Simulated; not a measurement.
The crystal is BC3 (honeycomb, ordered).

The cell holds 8 atoms: 2 B and 6 C. Its edges and angles: a = 5.171 Å, b = 5.171 Å, c = 23.200 Å, α = 90.0°, β = 90.0°, γ = 120.0°. Vacuum lies along c.

```xyz
8
Lattice="5.1713 0.0000 0.0000 -2.5857 4.4785 0.0000 0.0000 0.0000 23.2000" Properties=species:S:1:pos:R:3
B     0.0000    2.9857   11.6000
B     2.5857    1.4928   11.6000
C     0.0000    1.4210   11.6000
C     1.2306    0.7105   11.6000
C    -1.3550    3.7680   11.6000
C     3.9407    0.7105   11.6000
C     1.3550    3.7680   11.6000
C     2.5857    3.0575   11.6000
```

The structure was relaxed with PBE. The runs that relaxed it are not among those shown.

Gaps computed with an electronic-structure code without a self-energy: PBE 0.66 eV, HSE06 1.85 eV and PBE0 2.59 eV.

Estimate the G0W0@PBE gap with 3×3×1 mesh, 368 empty bands, screening to 45 eV, PAW set soft_1 files.

About 1.57 eV: on its mesh the run moves the gap from 0.80 eV by +0.78 eV. Among the scalar-relativistic levels given, HSE06 is nearest (+0.28 eV). Bands and cutoff are finite, so the gap is not at the basis limit. The miss can reach some tenths of an eV and take either sign; the mesh is an error of its own. The mesh in the plane is coarse for a sheet; gap and any exciton binding can still move on denser ones.

Wall times in the study that this comes from, which may hold more runs than are used here (BC3, 8 atoms, cutoff 420 eV), all on 4 threads of Arm Neoverse V2, shared host:

| run | level | k-mesh | empty bands | screening cutoff | frequencies | wall time |
| --- | --- | --- | --- | --- | --- | --- |
| SCF and bands | PBE | 6×6×1 | – | – | – | 3.7 s |
| G0W0 | PBE | 3×3×1 | 368 | 45 eV | contour deformation | 21 s |
| SCF and bands | HSE06 | 3×3×1 | – | – | – | 35 s |
| SCF and bands | PBE0 | 3×3×1 | – | – | – | 34 s |

[Paths, hosts, dates, memory and timing lines, banners, echoed tables and standing remarks are left out of the program output.]

[Logs are printed without paths, hosts, clocks, repeated set-up lines and the standing remarks that a program may print on its own settings, such as how far it seeks lower states.]

[Runs of the session that timed out or met a known fault of the program may be left out.]

[Cells called generated may have been cut or substituted from an entry of the Crystallography Open Database or the Materials Project.]

[Hosts, paths, dates, database ids (printed as entryN), source tags and the programs' standing remarks are cut or masked in the printed files.]
